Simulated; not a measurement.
**Li on W(100): change of the work function**

Aim: the work function of W(100) at several coverages of Li (hollow site), and the dipole that each adsorbate carries.

Main program and level: unnamed code; plane-wave DFT, PBE, built-in PAW.

Most raw output is cut from this account.

## (1) The structure

The cell holds 5 atoms: 5 W. Its edges and angles: a = 3.160 Å, b = 3.160 Å, c = 24.320 Å, α = 90.0°, β = 90.0°, γ = 90.0°. Vacuum lies along c.

## (2) The clean slab

The bare slab comes first, as the zero from which every change is counted. The two lowest layers are held at bulk places and the upper ones relax. The dipole correction removes the false field that a one-sided slab makes across the periodic vacuum, so each face gets a flat vacuum level of its own.

The input, input.yaml:

```yaml
crystal:
  lattice:
    - [3.16, 0.0, 0.0]
    - [0.0, 3.16, 0.0]
    - [0.0, 0.0, 24.32]
  atoms:
    - { symbol: W, position: [0.0, 0.0, 0.3700657895] }
    - { symbol: W, position: [0.5, 0.5, 0.4350328947] }
    - { symbol: W, position: [0.0, 0.0, 0.5] }
    - { symbol: W, position: [0.5, 0.5, 0.5649671053] }
    - { symbol: W, position: [0.0, 0.0, 0.6299342105] }
kpoints:
  mp_grid: { grid: [12, 12, 1] }
hamiltonian:
  xc: pbe
scf:
  occupations: { method: fermi_dirac, width: 0.1 }
  convergence: { dr2_threshold: 1.0e-08 }
efield:
  axis: 3
  dipole_correction: true
  ramp_position: 0.97
  ramp_width: 0.06
relax:
  f_tol: 0.02
  max_steps: 60
  constraints: [{ sites: [0, 1] }]
output:
  write_potential: true
  write_density: true
  volumetric_format: npy
```

Started as:

```
> dft run input.yaml --threads 4 --pin off --max-ram 16384MiB --backend cpu --events-out ev --progress --plain --runs-dir out
```

The job ended after 34 s (4 threads of Arm Neoverse V1, shared host; peak memory 0.62 GiB; 2.1 min of CPU time).

Relaxation path:

| step | energy less that of the first step (eV) | largest force component (eV/Å) |
| --- | --- | --- |
| 1 | 0.0000 | 1.5923 |
| 2 | 0.2389 | 2.9711 |
| 3 | -0.1112 | 0.2016 |
| 4 | -0.1130 | 0.0101 |

Relaxation step 2 was tried and not accepted.

Forces are held to the 8 operations that the run works with; a distortion that breaks them can't arise in this run.

The atoms that moved most (Å):

| atom | dx | dy | dz | length |
| --- | --- | --- | --- | --- |
| W5 | 0.000 | 0.000 | -0.086 | 0.086 |
| W4 | 0.000 | 0.000 | 0.064 | 0.064 |

Numbers from this step:

```yaml
energy_at_zero_smearing: -51918.9390 eV
work_function_upper_face: 4.140 eV
work_function_lower_face: 4.251 eV
dipole_along_the_normal: 0.006111 e·Å
step_between_the_vacuum_levels: -0.1107 eV
```

Running mean over 1.58 Å of the planar mean; the ramp of the sawtooth is left out. Table of electron's electrostatic potential energy less the Fermi level by z:

z (Å), electron's electrostatic potential energy less the Fermi level (eV) and a bar from the least value:
```
        3        4.3 ##############################
        4        4.3 ##############################
        5        4.2 ##############################
        6        4.2 ##############################
        7        3.4 #############################
        8       -2.6 ##################
        9      -11.3 ####
       10      -12.4 ##
       11      -12.6 #
       12      -12.6 #
       13      -12.0 ##
       14      -13.4 
       15      -13.0 #
       16       -5.2 ##############
       17        2.8 ###########################
       18        4.0 ##############################
       19        4.1 ##############################
       20        4.1 ##############################
       21        4.1 ##############################
```

The relaxation took 4 steps and lowered the energy by 0.11 eV; the largest force on the free atoms ends at 0.010 eV/Å.

The work function of the upper face is 4.14 eV.

## (3) The covered slab, k-mesh 4×4×1, coverage 0.111 ML

System of this step: LiW45 (Li/W(100)). The cell holds 46 atoms: 45 W and 1 Li. Its edges and angles: a = 9.480 Å, b = 9.480 Å, c = 26.216 Å, α = 90.0°, β = 90.0°, γ = 90.0°. Vacuum lies along c.

The clean slab as it ended is repeated in the plane and the adsorbate is set on one face; the cell's size fixes the coverage, and the k-mesh shrinks with it to keep the sampling density about even. Adsorbate and upper layers relax, since the dipole depends on the height.

The input, input.yaml:

```yaml
crystal:
  lattice:
    - [9.48, 0.0, 0.0]
    - [0.0, 9.48, 0.0]
    - [0.0, 0.0, 26.2164699252]
  atoms:
    - { symbol: W, position: [0.0, 0.0, 0.3432956468] }
    - { symbol: W, position: [0.1666666667, 0.1666666667, 0.4035631047] }
    - { symbol: W, position: [0.0, 0.0, 0.4637988486] }
    - { symbol: W, position: [0.1666666667, 0.1666666667, 0.5265310687] }
    - { symbol: W, position: [0.0, 0.0, 0.581092968] }
    - { symbol: W, position: [0.0, 0.3333333333, 0.3432956468] }
    - { symbol: W, position: [0.1666666667, 0.5, 0.4035631047] }
    - { symbol: W, position: [0.0, 0.3333333333, 0.4637988486] }
[... 34 atom lines left out ...]
    - { symbol: W, position: [0.6666666667, 0.6666666667, 0.4637988486] }
    - { symbol: W, position: [0.8333333333, 0.8333333333, 0.5265310687] }
    - { symbol: W, position: [0.6666666667, 0.6666666667, 0.581092968] }
    - { symbol: Li, position: [0.1666666667, 0.1666666667, 0.6567043532] }
kpoints:
  mp_grid: { grid: [4, 4, 1] }
hamiltonian:
  xc: pbe
scf:
  occupations: { method: fermi_dirac, width: 0.1 }
  convergence: { dr2_threshold: 1.0e-08 }
efield:
  axis: 3
  dipole_correction: true
  ramp_position: 0.97
  ramp_width: 0.06
relax:
  f_tol: 0.02
  max_steps: 60
  constraints:
    - { sites: [0, 1, 5, 6, 10, 11, 15, 16, 20, 21, 25, 26, 30, 31, 35, 36, 40, 41] }
output:
  write_potential: true
  write_density: true
  volumetric_format: npy
```

The job ended after 58 min (4 threads; peak memory 12 GiB; 3.8 h of CPU time).

Step by step:

| step | energy less that of the first step (eV) | largest force component (eV/Å) |
| --- | --- | --- |
| 1 | 0.0000 | 0.1770 |
| 2 | -0.0087 | 0.2074 |
| 3 | -0.0249 | 0.0826 |
| 4 | -0.0333 | 0.1086 |
| 5 | -0.0699 | 0.4941 |
| 6 | -0.1301 | 0.6785 |
| 7 | -0.1256 | 1.1576 |
| 8 | -0.3668 | 0.5713 |
| 9 | -0.4996 | 0.2828 |
| 10 | -0.5237 | 0.1333 |
| 11 | -0.5270 | 0.1183 |
| 12 | -0.5323 | 0.0287 |
| 13 | -0.5324 | 0.0164 |

Relaxation step 7 was tried and not accepted.

The run keeps the 8 symmetry operations that it works with, so distortions that break them were not tested.

The atoms that moved most (Å):

| atom | dx | dy | dz | length |
| --- | --- | --- | --- | --- |
| Li46 | 0.000 | 0.000 | -0.328 | 0.328 |
| W30 | -0.233 | 0.000 | 0.073 | 0.244 |
| W40 | 0.000 | -0.233 | 0.073 | 0.244 |
| W15 | 0.233 | 0.000 | 0.073 | 0.244 |
| W35 | 0.000 | 0.233 | 0.073 | 0.244 |
| W25 | 0.169 | 0.169 | 0.037 | 0.242 |
| W20 | 0.169 | -0.169 | 0.037 | 0.242 |
| W10 | -0.169 | 0.169 | 0.037 | 0.242 |

This step gave:

```
energy at zero smearing        : -467476.4966 eV
work function, upper face      : 3.938 eV
work function, lower face      : 4.236 eV
dipole along the normal        : 0.1479 e·Å
step between the vacuum levels : -0.2977 eV
```

Running mean over 1.58 Å of the planar mean; the ramp of the sawtooth is left out. Table of electron's electrostatic potential energy less the Fermi level by z:

| z (Å) | electron's electrostatic potential energy less the Fermi level (eV) |
| --- | --- |
| 4 | 4.23 |
| 5 | 4.23 |
| 6 | 4.14 |
| 7 | 3.40 |
| 8 | -2.57 |
| 9 | -11.3 |
| 10 | -12.3 |
| 11 | -12.6 |
| 12 | -12.5 |
| 13 | -12.2 |
| 14 | -13.0 |
| 15 | -12.7 |
| 16 | -5.87 |
| 17 | 2.17 |
| 18 | 3.67 |
| 19 | 3.91 |
| 20 | 3.93 |
| 21 | 3.94 |
| 22 | 3.94 |
| 23 | 3.94 |

The relaxation took 13 steps and lowered the energy by 0.53 eV; the largest force on the free atoms ends at 0.016 eV/Å.

The covered face has 3.94 eV, -0.20 eV against the clean one; the bare back face has moved by -0.02 eV, a measure of how thin the slab is.

## (4) The covered slab, k-mesh 6×6×1, coverage 0.25 ML

System of this step: LiW20 (Li/W(100)). The cell holds 21 atoms: 20 W and 1 Li. Its edges and angles: a = 6.320 Å, b = 6.320 Å, c = 26.216 Å, α = 90.0°, β = 90.0°, γ = 90.0°. Vacuum lies along c.

Another coverage, to see how the dipoles act on each other as their distance changes.

The input, input.yaml:

```yaml
crystal:
  lattice:
    - [6.32, 0.0, 0.0]
    - [0.0, 6.32, 0.0]
    - [0.0, 0.0, 26.2164699252]
  atoms:
    - { symbol: W, position: [0.0, 0.0, 0.3432956468] }
    - { symbol: W, position: [0.25, 0.25, 0.4035631047] }
    - { symbol: W, position: [0.0, 0.0, 0.4637988486] }
    - { symbol: W, position: [0.25, 0.25, 0.5265310687] }
    - { symbol: W, position: [0.0, 0.0, 0.581092968] }
    - { symbol: W, position: [0.0, 0.5, 0.3432956468] }
    - { symbol: W, position: [0.25, 0.75, 0.4035631047] }
    - { symbol: W, position: [0.0, 0.5, 0.4637988486] }
    - { symbol: W, position: [0.25, 0.75, 0.5265310687] }
    - { symbol: W, position: [0.0, 0.5, 0.581092968] }
    - { symbol: W, position: [0.5, 0.0, 0.3432956468] }
    - { symbol: W, position: [0.75, 0.25, 0.4035631047] }
    - { symbol: W, position: [0.5, 0.0, 0.4637988486] }
    - { symbol: W, position: [0.75, 0.25, 0.5265310687] }
    - { symbol: W, position: [0.5, 0.0, 0.581092968] }
    - { symbol: W, position: [0.5, 0.5, 0.3432956468] }
    - { symbol: W, position: [0.75, 0.75, 0.4035631047] }
    - { symbol: W, position: [0.5, 0.5, 0.4637988486] }
    - { symbol: W, position: [0.75, 0.75, 0.5265310687] }
    - { symbol: W, position: [0.5, 0.5, 0.581092968] }
    - { symbol: Li, position: [0.25, 0.25, 0.6567043532] }
kpoints:
  mp_grid: { grid: [6, 6, 1] }
hamiltonian:
  xc: pbe
scf:
  occupations: { method: fermi_dirac, width: 0.1 }
  convergence: { dr2_threshold: 1.0e-08 }
efield:
  axis: 3
  dipole_correction: true
  ramp_position: 0.97
  ramp_width: 0.06
relax:
  f_tol: 0.02
  max_steps: 60
  constraints: [{ sites: [0, 1, 5, 6, 10, 11, 15, 16] }]
output:
  dos: { projected: true, e_range: [-8, 4] }
  write_potential: true
  write_density: true
  volumetric_format: npy
  elf: true
```

It took 7.6 min on 4 threads; peak memory 4.2 GiB; 30 min of CPU time.

Step by step:

| step | energy less that of the first step (eV) | largest force component (eV/Å) |
| --- | --- | --- |
| 1 | 0.0000 | 0.2067 |
| 2 | -0.1007 | 0.4560 |
| 3 | -0.1946 | 0.3531 |
| 4 | -0.2110 | 0.3022 |
| 5 | -0.2169 | 0.0631 |
| 6 | -0.2176 | 0.0534 |
| 7 | -0.2179 | 0.0013 |

Forces are held to the 8 operations that the run works with; a distortion that breaks them can't arise in this run.

The atoms that moved most (Å):

| atom | dx | dy | dz | length |
| --- | --- | --- | --- | --- |
| Li21 | 0.000 | 0.000 | -0.266 | 0.266 |
| W20 | 0.141 | 0.141 | 0.033 | 0.202 |
| W15 | 0.141 | -0.141 | 0.033 | 0.202 |
| W10 | -0.141 | 0.141 | 0.033 | 0.202 |
| W5 | -0.141 | -0.141 | 0.033 | 0.202 |
| W19 | 0.000 | 0.000 | -0.122 | 0.122 |
| W4 | 0.000 | 0.000 | 0.108 | 0.108 |
| W3 | 0.018 | 0.018 | 0.011 | 0.028 |

Final coordinates:

```xyz
21
Lattice="6.3200 0.0000 0.0000 0.0000 6.3200 0.0000 0.0000 0.0000 26.2165" Properties=species:S:1:pos:R:3
W     0.0000    0.0000    9.0000
W     1.5800    1.5800   10.5800
W     0.0184    0.0184   12.1704
W     1.5800    1.5800   13.9117
W    -0.1408   -0.1408   15.2675
W     0.0000    3.1600    9.0000
W     1.5800    4.7400   10.5800
W     0.0184    3.1416   12.1704
W     1.5800    4.7400   13.7894
W    -0.1408    3.3008   15.2675
W     3.1600    0.0000    9.0000
W     4.7400    1.5800   10.5800
W     3.1416    0.0184   12.1704
W     4.7400    1.5800   13.7894
W     3.3008   -0.1408   15.2675
W     3.1600    3.1600    9.0000
W     4.7400    4.7400   10.5800
W     3.1416    3.1416   12.1704
W     4.7400    4.7400   13.6818
W     3.3008    3.3008   15.2675
Li    1.5800    1.5800   16.9507
```

Numbers from this step:

```
energy at zero smearing        : -207881.3522 eV
work function, upper face      : 3.603 eV
work function, lower face      : 4.234 eV
dipole along the normal        : 0.1391 e·Å
step between the vacuum levels : -0.6303 eV
```

The density of states has structure finer than the step of the table below, so its rows give means over 0.25 eV, whole bins alone (the curve runs from -8 to 1.98 eV). Peaks (eV: height): -3.970: 55.2, -3.010: 42.2, -2.770: 40.0, -2.410: 44.2, 1.260: 38.7, 1.350: 39.1, 1.890: 45.8.

Table of density of states by energy, zero at the Fermi level; means over each step:

| energy (eV) | density of states (states/eV a cell) |
| --- | --- |
| -7.75 | 1.35 |
| -7.50 | 1.28 |
| -7.25 | 1.38 |
| -7.00 | 2.03 |
| -6.75 | 4.13 |
| -6.50 | 2.54 |
| -6.25 | 4.36 |
| -6.00 | 6.86 |
| -5.75 | 5.53 |
| -5.50 | 9.86 |
| -5.25 | 13.5 |
| -5.00 | 14.6 |
| -4.75 | 15.1 |
| -4.50 | 12.8 |
| -4.25 | 21.0 |
| -4.00 | 31.7 |
| -3.75 | 16.0 |
| -3.50 | 11.7 |
| -3.25 | 12.5 |
| -3.00 | 32.1 |
| -2.75 | 26.7 |
| -2.50 | 27.3 |
| -2.25 | 26.7 |
| -2.00 | 20.1 |
| -1.75 | 28.5 |
| -1.50 | 21.8 |
| -1.25 | 17.4 |
| -1.00 | 16.5 |
| -0.75 | 18.3 |
| -0.50 | 26.3 |
| -0.25 | 21.4 |
| 0.00 | 21.7 |
| 0.25 | 17.0 |
| 0.50 | 17.2 |
| 0.75 | 17.7 |
| 1.00 | 19.2 |
| 1.25 | 29.8 |
| 1.50 | 26.6 |
| 1.75 | 27.0 |

Projected DOS per atom over height of the atomic layer and energy from the Fermi level. Layers: W4 W4 W4 W4 W4 Li from below.

Values in states/eV, 22 rows by 6 columns, each cell a mean:
```
1.51 1.16 1.14 1.20 1.10 0.14
1.88 1.02 1.28 0.97 1.35 0.44
1.19 0.52 0.81 0.44 1.10 0.13
1.37 0.44 0.56 0.41 1.13 0.15
2.17 0.43 0.57 0.49 1.37 0.15
1.90 0.64 0.43 0.69 1.79 0.23
0.93 0.61 0.44 0.61 1.30 0.26
1.17 0.85 0.86 0.79 1.14 0.15
1.27 1.02 1.22 0.97 1.33 0.17
1.59 1.28 1.41 1.16 1.42 0.05
1.08 1.59 1.33 1.62 1.04 0.02
0.51 1.05 0.84 1.12 0.77 0.03
0.58 0.99 0.74 0.86 0.55 0.03
1.25 1.42 1.12 1.36 1.19 0.06
0.42 0.67 0.94 0.83 0.66 0.05
0.32 0.80 1.15 0.85 0.39 0.03
0.20 0.57 0.77 0.62 0.25 0.01
0.17 0.39 0.44 0.42 0.20 0.02
0.11 0.21 0.18 0.21 0.12 0.01
0.09 0.19 0.19 0.19 0.10 0.01
0.02 0.08 0.12 0.08 0.03 0.00
0.02 0.08 0.12 0.08 0.03 0.00
```
Columns: height of the atomic layer (Å) from 9 to 17.0 (not evenly spaced); rows upwards: energy from the Fermi level (eV) from -7.96 to 1.95.

ELF in the ca plane at fractional y = 0.250, with atoms of W and Li within 0.2 Å of it. It is the smooth field of the valence electrons, not physical close to the nuclei.

Values in units of 1e-1, 9 rows by 16 columns, each cell a mean:
```
3.9 4.4 2.6 3.7 4.6 2.9 3.1 3.8 3.7 3.9 1.8 0.3 0.0 0.0 0.0 0.0
3.6 3.3 5.3 4.0 3.4 4.9 4.5 3.4 3.2 2.8 1.3 0.3 0.0 0.0 0.0 0.0
3.6 3.0 4.9 4.1 3.0 4.7 4.5 3.3 3.2 2.7 1.2 0.2 0.0 0.0 0.0 0.0
3.8 4.3 2.9 3.5 4.5 3.1 3.1 3.8 3.5 3.6 1.6 0.3 0.0 0.0 0.0 0.0
4.0 4.5 3.1 4.4 4.4 3.7 3.7 4.3 4.7 3.8 1.7 0.3 0.0 0.0 0.0 0.0
3.7 3.9 4.0 3.6 4.3 3.7 3.7 4.3 2.5 1.0 0.4 0.1 0.0 0.0 0.0 0.0
3.5 2.9 4.3 4.1 2.8 4.4 4.4 2.7 4.0 6.3 0.1 0.1 0.0 0.0 0.0 0.0
3.7 3.7 4.9 3.8 4.0 4.3 4.4 4.0 2.4 1.9 0.3 0.1 0.0 0.0 0.0 0.0
4.0 4.5 2.8 4.2 4.4 3.4 3.3 4.5 4.6 3.1 1.5 0.3 0.0 0.0 0.0 0.0
```
Columns run along c (16.0 Å, from fractional 0.31 to 0.92 of the cell), rows up along a (6.3 Å). Atoms in or near the plane, at fractional coordinates: W at (0.40, 0.25), W at (0.53, 0.25), W at (0.40, 0.75), W at (0.53, 0.75), Li at (0.65, 0.25).

Electrostatic potential energy in the ca plane at fractional y = 0.250, with atoms of W and Li within 0.2 Å of it. With pseudopotentials it is smooth inside the atoms' cores, unlike the true potential.

Ten even steps from '0' (-56 eV) to '9' (9 eV), each cell a mean:
```
99999988899999988999999999999999999999999999
99999865689999765789999999999999999999999999
99998521258998411368999999999999999999999999
99997300037997200048999999999999999999999999
99997300037997200048999999999999999999999999
99998521258998411368999999999999999999999999
99999865689999766789999999999999999999999999
99999998899999988999999999999999999999999999
99999999999999999999999999999999999999999999
99999887889999887889999999999999999999999999
99998743478998743478999888899999999999999999
99998400048998410048999755789999999999999999
99997300037997300027998633689999999999999999
99998400148998410048999755789999999999999999
99998743478999743478999988899999999999999999
99999887889999987889999999999999999999999999
99999999999999999999999999999999999999999999
```
Columns run along c (16.0 Å, from fractional 0.31 to 0.92 of the cell; values clipped at the 3rd and 97th percentile), rows up along a (6.3 Å). Atoms in or near the plane, at fractional coordinates: W at (0.40, 0.25), W at (0.53, 0.25), W at (0.40, 0.75), W at (0.53, 0.75), Li at (0.65, 0.25).

Valence density in the ca plane at fractional y = 0.250, with atoms of W and Li within 0.2 Å of it. It is the smooth field of the valence electrons, not physical close to the nuclei.

Ten steps, logarithmic in the rise over the least value, from '0' (0.0 e/Å³) to '9' (6.4 e/Å³), each cell a mean:
```
12333333333333333333222110000000000000000000
12233456543333455543221100000000000000000000
12234688864334788853221100000000000000000000
11234799974335899963221100000000000000000000
11234799974335899963221100000000000000000000
12234688864334688753221100000000000000000000
12233455543333455543221100000000000000000000
12333333333333333333222110000000000000000000
22333333333333333333222110000000000000000000
12333344443333344433322110000000000000000000
12233577754333567753322222000000000000000000
11234799974334689974322487300000000000000000
11234799974334799984222699500000000000000000
11234799974334689974322487300000000000000000
12233577754333567753322222000000000000000000
12333344443333344433322110000000000000000000
22333333333333333333222110000000000000000000
```
Columns run along c (16.0 Å, from fractional 0.31 to 0.92 of the cell), rows up along a (6.3 Å). Atoms in or near the plane, at fractional coordinates: W at (0.40, 0.25), W at (0.53, 0.25), W at (0.40, 0.75), W at (0.53, 0.75), Li at (0.65, 0.25).

The relaxation took 7 steps and lowered the energy by 0.22 eV; the largest force on the free atoms ends at 0.0013 eV/Å.

By hand: a sheet of dipoles makes a step −p/(ε₀A) in the electron's potential. With e/ε₀ = 180.95 V·Å, p = 0.1391 e·Å and A = 39.94 Å², that is −180.95 × (0.1391) / 39.94 = -0.630 eV, and the two vacuum levels of the run differ by -0.630 eV.

The covered face has 3.60 eV, -0.54 eV against the clean one; the bare back face has moved by -0.02 eV, a measure of how thin the slab is.

## (5) The covered slab, k-mesh 6×6×1, coverage 0.5 ML

System of this step: LiW10 (Li/W(100)). The cell holds 22 atoms: 20 W and 2 Li. Its edges and angles: a = 6.320 Å, b = 6.320 Å, c = 26.216 Å, α = 90.0°, β = 90.0°, γ = 90.0°. Vacuum lies along c.

Changes to input.yaml since step 4:

```diff
@@ -27,2 +27,3 @@
     - { symbol: Li, position: [0.25, 0.25, 0.6567043532] }
+    - { symbol: Li, position: [0.75, 0.75, 0.6567043532] }
 kpoints:
```

The job ended after 4.8 min (4 threads; peak memory 4.3 GiB; 19 min of CPU time).

[end of part 1 of 2]

[Logs are printed without paths, hosts, clocks, repeated set-up lines and the standing remarks that a program may print on its own settings, such as how far it seeks lower states.]

[Hosts, paths, dates, database ids (printed as entryN), source tags and the programs' standing remarks are cut or masked in the printed files.]

[Maps of the electrostatic potential energy from the program leave out the sawtooth potential of an applied field or a dipole correction, so their vacuum need not be flat; planar profiles and work functions include it.]
